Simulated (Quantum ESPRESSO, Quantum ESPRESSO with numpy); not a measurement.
**What limits the mobility in SnCl2 (invented, CdI2 type)**

Estimate the carrier mobilities of SnCl2 (invented, CdI2 type) from masses, dielectric constants, phonons and deformation potentials. The cell was relaxed beforehand at this level; its volume lies 8.4 % over that of the starting entry.

Program: Quantum ESPRESSO 7.5. Level of theory: DFT PBEsol, scalar-relativistic, plane waves, PseudoDojo norm-conserving pseudopotentials. Results are calculated unless marked as measured.

## (1) The starting structure

Symmetry: P-3m1, No. 164, trigonal system. Conventional cell: a = 4.172 Å, b = 4.172 Å, c = 6.155 Å, α = 90.00°, β = 90.00°, γ = 120.00°. Sn has 6 Cl at 2.84 Å nearest. Nearest to Cl lie 3 Sn at 2.84 Å. Farther neighbours and most contacts between anions are not listed.

## (2) Ground state

The self-consistent density of the unstrained cell, on which its band runs build.

scf.in

```
&CONTROL
  calculation = 'scf'
  prefix      = 'x'
  outdir      = './tmp'
  pseudo_dir  = './pseudo'
  tprnfor     = .true.
  tstress     = .true.
/
&SYSTEM
  ibrav       = 0
  nat         = 3
  ntyp        = 2
  ecutwfc     = 72.0
  occupations = 'fixed'
  nbnd        = 16
/
&ELECTRONS
  conv_thr         = 1.0d-12
  mixing_beta      = 0.7
  electron_maxstep = 100
/
ATOMIC_SPECIES
 Sn    118.7100  Sn.upf
 Cl     35.4500  Cl.upf
CELL_PARAMETERS angstrom
     4.172219338    0.000000000    0.000000000
    -2.086109669    3.613247937    0.000000000
     0.000000000    0.000000000    6.154835671
ATOMIC_POSITIONS crystal
 Sn     0.000000000   0.000000000   0.000000000
 Cl     0.333333333   0.666666667   0.245256746
 Cl     0.666666667   0.333333333   0.754743254
K_POINTS automatic
 9 9 4 0 0 0
```

Run with:

```console
OMP_NUM_THREADS=1 mpirun -n 4 pw.x -nk 4 -in scf.in > scf.out
```

Output:

```text
Program PWSCF v.7.5

     This program is part of the open-source Quantum ESPRESSO suite
     for quantum simulation of materials; please cite
         "P. Giannozzi et al., J. Phys.:Condens. Matter 21 395502 (2009);
         "P. Giannozzi et al., J. Phys.:Condens. Matter 29 465901 (2017);
         "P. Giannozzi et al., J. Chem. Phys. 152 154105 (2020);
     in publications or presentations arising from this work. More details at

     Message from routine setup:
[...]
SCF correction compared to forces is large: reduce conv_thr to get better values

     Computing stress (Cartesian axis) and pressure

          total   stress  (Ry/bohr**3)                   (kbar)     P=        2.10
   0.00002013   0.00000000   0.00000000            2.96        0.00        0.00
   0.00000000   0.00002013   0.00000000            0.00        2.96        0.00
  -0.00000000  -0.00000000   0.00000251           -0.00       -0.00        0.37

     Writing all to output data dir ./tmp/x.save/ :
     XML data file, charge density, pseudopotentials, collected wavefunctions

   JOB DONE.
[key lines of the parts left out:]
!    total energy              =    -222.90131846 Ry
convergence has been achieved in  12 iterations
```

The job ended after 27 s (4 MPI ranks of Arm Neoverse V1, shared host; peak memory 0.11 GiB; 1.8 min of CPU time).

This step gave:

| Item | Value |
| --- | --- |
| free energy | -3032.7269 eV |
| energy per atom | -1010.9090 eV |
| volume per atom | 30.93 Å³ |
| pressure | 0.2097 GPa |
| gap on the ground-state mesh | 2.057 eV |

At this level the gap is 2.06 eV on the k-mesh of the self-consistent run, which can miss the band edges.

## (3) Curvature at the band edges

Central differences along 13 directions give the curvature at each extremum. Two step lengths are used, which the caption names.

bands.in

```
&CONTROL
  verbosity = 'high'
  calculation = 'bands'
  prefix      = 'x'
  outdir      = './tmp'
  pseudo_dir  = './pseudo'
/
&SYSTEM
  nbnd = 23
  ibrav       = 0
  nat         = 3
  ntyp        = 2
  ecutwfc     = 72.0
  occupations = 'fixed'
/
&ELECTRONS
  diago_full_acc = .true.
  diago_thr_init = 1.0d-9
  conv_thr         = 1.0d-12
  mixing_beta      = 0.7
  electron_maxstep = 100
/
ATOMIC_SPECIES
 Sn    118.7100  Sn.upf
 Cl     35.4500  Cl.upf
CELL_PARAMETERS angstrom
     4.172219338    0.000000000    0.000000000
    -2.086109669    3.613247937    0.000000000
     0.000000000    0.000000000    6.154835671
ATOMIC_POSITIONS crystal
 Sn     0.000000000   0.000000000   0.000000000
 Cl     0.333333333   0.666666667   0.245256746
 Cl     0.666666667   0.333333333   0.754743254
K_POINTS crystal
 106
   0.000000000  0.000000000 -0.500000000 1
   0.026561173 -0.013280587 -0.500000000 1
   0.000000000  0.023002651 -0.500000000 1
   0.000000000  0.000000000 -0.460817099 1
   0.018781586  0.006874537 -0.500000000 1
   0.018781586 -0.025656123 -0.500000000 1
   0.018781586 -0.009390793 -0.472293505 1
   0.018781586 -0.009390793 -0.527706495 1
      [... 98 more points cut here ...]
```

Run with:

```console
OMP_NUM_THREADS=1 mpirun -n 4 pw.x -nk 4 -in bands.in > bands.out
```

Output:

```text
[banner, memory and clock lines left out]
Program PWSCF v.7.5

     Atomic positions and unit cell read from directory:
     ./tmp/x.save/

     Message from routine setup:
     using ibrav=0 with symmetry is DISCOURAGED, use correct ibrav instead

     G-vector sticks info

     bravais-lattice index     =            0
     lattice parameter (alat)  =       7.8844  a.u.
     unit-cell volume          =     626.1494 (a.u.)^3
     number of atoms/cell      =            3
     number of atomic types    =            2
     number of electrons       =        28.00
[...]
k = 0.0000 0.0266-0.3389 (  6482 PWs)   bands (ev):

[...]
7.1290  11.5609  11.6517  11.7441  11.7779  13.1887  13.9894

          k = 0.0000 0.0000-0.3124 (  6476 PWs)   bands (ev):

[...]
7.1248  11.4966  11.7410  11.7410  11.7780  13.1933  13.9728

     [... levels at further points cut ...]
          k = 0.3640 0.5467-0.3696 (  6468 PWs)   bands (ev):

   -17.3925 -17.3877 -17.3764 -17.3620 -17.3584 -10.9304 -10.8979  -3.2616
    -0.6828  -0.6286  -0.1456   1.2646   1.2999   3.2067   7.1792   7.2944
     7.7852  11.3267  11.6800  11.7929  12.6316  13.4626  13.5560

     XML data file, pseudopotentials, collected wavefunctions
```

The job ended after 48 s (4 MPI ranks; peak memory 0.09 GiB).

This step gave:

* gap: 2.057 eV
* least direct gap at the extrema: 2.544 eV

Principal masses from central differences at 0.008 and 0.03 1/Å; none where several bands meet, where no mass tensor could be fitted or where the gap at the point is too small for a parabola; 0.04 and 0.08 1/Å away from Γ, extrapolated to zero step, since the plane-wave count jumps with k. Band extrema:

```csv
band,point,k1,k2,k3,valleys in the zone,degeneracy,E - E_VBM (eV),direct gap there (eV),m1 (m_e),m2 (m_e),m3 (m_e),DOS mass of one valley (m_e),conductivity mass (m_e),non-parabolicity (1/eV)
conduction,A,0,0,-0.5,1,1,2.057,2.544,0.387,0.387,1.8,0.646,0.524,-
valence,H,0.3333,0.3333,-0.5,2,1,0,4.009,1.01,1.01,1.69,1.2,1.17,-
```

The refined gap is 2.057 eV, within a few meV of the value on the ground-state mesh.

## (4) Deformation potentials

Levels of different cells share no zero. Differences between bands need none; single edges are taken against the potential at the nuclei and a deep semicore band.

This step: DFT PBEsol, scalar-relativistic, plane waves, PseudoDojo norm-conserving pseudopotentials (Quantum ESPRESSO with numpy post-processing).

Numbers from this step:

| Property | Result |
| --- | --- |
| modulus for uniform scaling (Voigt) | 10.6 GPa |
| conduction volume potential | -0.895 eV, from the deepest semicore band |
| valence volume potential | -0.371 eV, from the deepest semicore band |
| longitudinal constants | 30, 30, 4.6 GPa, along x, y and z of the run's Cartesian frame, ions relaxed |
| effective acoustic potentials | 1.24, 0.8 eV, electrons and holes, as the scattering model takes them: the volume part, with a shear part where a uniaxial potential or b and d were obtained; below cubic symmetry the r.m.s. over the strain directions that were run, each counted once |
| bulk modulus | 4.4 GPa |
| volume deformation potential of the gap | -0.524 eV, dE_gap/dlnV |
| pressure coefficient of the gap | -313.7 meV/GPa |

Central differences at +-0.01; hydro per unit volume strain; mean over a degenerate set; potential at the nuclei: smooth potential under a Gaussian of 0.2 Å, mean over atoms; neither reference gives absolute potentials. Deformation, by row:

```csv
strain,band,point,kx (Å⁻¹),ky (Å⁻¹),kz (Å⁻¹),"dE/d(strain), from the electrostatic potential at the nuclei (eV)",the same from the deepest semicore band (eV),lowest branch less the mean (eV),highest branch less the mean (eV)
hydro,conduction,A,0,0,-0.51,-1.75,-0.895,-,-
hydro,valence,H,-1.004,0,-0.51,-1.226,-0.371,-,-
xx,conduction,A,0,0,-0.51,-2.814,-1.669,-,-
xx,valence,H,-1.004,0,-0.51,-1.085,0.061,-,-
zz,conduction,A,0,0,-0.51,0.362,0.527,-,-
zz,valence,H,-1.004,0,-0.51,-1.292,-1.127,-,-
```

One per cent more volume, by uniform scaling, moves the gap of 2.06 eV by -5 meV.

## (5) Zone-centre phonons and dielectric response

The response to fields and displacements at Γ gives ε∞, the Born charges and the optical modes.

This step: DFT PBEsol, scalar-relativistic, plane waves, PseudoDojo norm-conserving pseudopotentials (Quantum ESPRESSO 7.5).

ph.in

```
phonons
&INPUTPH
  prefix = 'x'
  outdir = './tmp'
  fildyn = 'g.dyn'
  tr2_ph = 1.0d-16
  epsil  = .true.
/
0.000000000 0.000000000 0.000000000
```

scf.in is that of step 2.

Run with:

```console
OMP_NUM_THREADS=1 mpirun -n 4 ph.x -nk 4 -in ph.in > ph.out
```

Output:

```text
[banner, memory and clock lines left out]
Program PHONON v.7.5

     ./tmp/x.save/

     IMPORTANT: XC functional enforced from input :
     Exchange-correlation= PBESOL
                           (   1   4  10   8   0   0   0)
     Any further DFT definition will be discarded
     Please, verify this is what you really want

     G-vector sticks info

     Reading collected, re-writing distributed wavefunctions in ./tmp/

     Number and degeneracy of irreps per q-point
       N         xq(1)         xq(2)         xq(3)   N irreps
[...]
freq (    8) =       5.285237 [THz] =     176.296544 [cm-1]
     freq (    9) =       5.594902 [THz] =     186.625830 [cm-1]
 **************************************************************************

     Mode symmetry, D_3d (-3m)  point group:

     freq (   1-   1) =         -7.9  [cm-1]   --> A_2u L_2'       I
     freq (   2-   3) =         -6.7  [cm-1]   --> E_u  L_3'       I
     freq (   4-   5) =         66.8  [cm-1]   --> E_u  L_3'       I
     freq (   6-   7) =        148.1  [cm-1]   --> E_g  L_3        R
     freq (   8-   8) =        176.3  [cm-1]   --> A_1g L_1        R
     freq (   9-   9) =        186.6  [cm-1]   --> A_2u L_2'       I
```

It took 12 min on 4 MPI ranks; peak memory 0.17 GiB; 48 min of CPU time.

ε∞:

```
4.76 0.00 0.00
0.00 4.76 0.00
0.00 0.00 3.09
```

Born charge (rows field, columns displacement), before the sum rule (e), principal values of the symmetric part by kind of site:

```csv
atom,atoms with these values,low,middle,high,mean
Sn1,1,1.51,4.16,4.16,3.28
Cl2,2,-2.08,-2.08,-0.76,-1.64
```

In full for Sn1:

```
4.16 0.00 0.00
0.00 4.16 0.00
0.00 0.00 1.51
```

Normalised displacements of the dynamical-matrix file; no sum rule. The modes at Γ (shares of kinetic energy by element, %) (negative means imaginary):

```csv
mode,frequency (cm⁻¹),symmetry,Sn %,Cl %
1,-7.9,A_2u L_2' I,63,37
2,-6.7,E_u L_3' I,64,36
3,-6.7,E_u L_3' I,64,36
4,66.8,E_u L_3' I,36,64
5,66.8,E_u L_3' I,36,64
6,148.1,E_g L_3 R,0,100
7,148.1,E_g L_3 R,0,100
8,176.3,A_1g L_1 R,0,100
9,186.6,A_2u L_2' I,37,63
```

Displacements in mode 5 (66.8 cm⁻¹), the largest set to 1:
```
Sn1  0.58  0.00  0.00
Cl2 -1.00  0.00  0.00
Cl3 -1.00  0.00  0.00
```

Displacements in mode 8 (176.3 cm⁻¹), the largest set to 1:
```
Sn1  0.00  0.00  0.00
Cl2  0.00  0.00  1.00
Cl3  0.00  0.00 -1.00
```

The principal values of the ε∞ are 3.09, 4.76 and 4.76. Mean Born charge (rows field, columns displacement), before the sum rule: Sn1 3.28, Cl2 -1.64 e.

## (6) dynmat.x

The dynamical matrix is diagonalised with the sum rule, and the modes' dipoles give the ionic part of the static constant.

dynmat.in

```
&INPUT
  fildyn = 'g.dyn'
  asr    = 'simple'
  fileig = 'dynmat.eig'
  lperm  = .true.
/
```

Run with:

```console
dynmat.x -in dynmat.in > dynmat.out
```

Output:

```text
[banner, memory and clock lines left out]
Program DYNMAT v.7.5

     Reading Dynamical Matrix from file g.dyn
     ...Force constants read
     ...epsilon and Z* read
     A direction for q was not specified:TO-LO splitting will be absent

     Polarizability (A^3 units)
     multiply by 0.483636 for Clausius-Mossotti correction
        27.768019   -0.000000   -0.000000
        -0.000000   27.768019   -0.000000
         0.000000    0.000000   15.413833

     IR activities are in (D/A)^2/amu units

# mode   [cm-1]    [THz]      IR
    1     -0.00   -0.0000    0.0000
[...]
... with zone-center polar mode contributions
[...]
-0.000000   50.867956   -0.000000
        -0.000000   -0.000000    3.870562

00    -0.000000   0.000000   )
 ( -0.000000   0.000000    -0.000000   0.000000    -0.707107   0.000000   )
 (  0.000000   0.000000     0.000000   0.000000     0.707107   0.000000   )
     freq (    9) =       5.598704 [THz] =     186.752658 [cm-1]
 (  0.000000   0.000000     0.000000   0.000000    -0.389050   0.000000   )
 (  0.000000   0.000000     0.000000   0.000000     0.651398   0.000000   )
 ( -0.000000   0.000000    -0.000000   0.000000     0.651398   0.000000   )
 **************************************************************************
```

Run time: 0.46 s. Hardware: 1 thread; peak memory 0.17 GiB.

Unit eigenvectors of the mass-weighted matrix after the sum rule; no LO-TO term. The modes at Γ (shares of kinetic energy by element, %):

```csv
mode,frequency (cm⁻¹),symmetry,Sn %,Cl %
1,0.0,A_2u L_2' I,63,37
2,0.0,E_u L_3' I,63,37
3,0.0,E_u L_3' I,63,37
4,67.0,E_u L_3' I,37,63
5,67.0,E_u L_3' I,37,63
6,148.0,E_g L_3 R,0,100
7,148.0,E_g L_3 R,0,100
8,176.4,A_1g L_1 R,0,100
9,186.8,A_2u L_2' I,37,63
```

Each mode apart, no LO-TO term. Infrared lines, with heights relative to the strongest:

```csv
position (cm⁻¹),lines merged,label,"IR intensity, relative"
67,2,E_u L_3' I,100
148,2,E_g L_3 R,0.0
176,1,A_1g L_1 R,0.0
187,1,A_2u L_2' I,6.6
```

ε₀ (ions relaxed, fixed cell):

```
50.87  0.00  0.00
 0.00 50.87  0.00
 0.00  0.00  3.87
```

The highest mode in this list at Γ, 186.8 cm⁻¹, has its largest share on Cl (63 % of the kinetic energy). The strongest infrared line lies at 67 cm⁻¹ (E_u L_3' I), followed by 187 (A_2u L_2' I).

[end of part 1 of 2]

[Launcher and loader lines and one remark on files are left out of these logs.]

[Logs are printed without paths, hosts, clocks, repeated set-up lines and the standing remarks that a program may print on its own settings, such as how far it seeks lower states.]

[Hosts, paths, dates, database ids (printed as entryN), source tags and the programs' standing remarks are cut or masked in the printed files.]
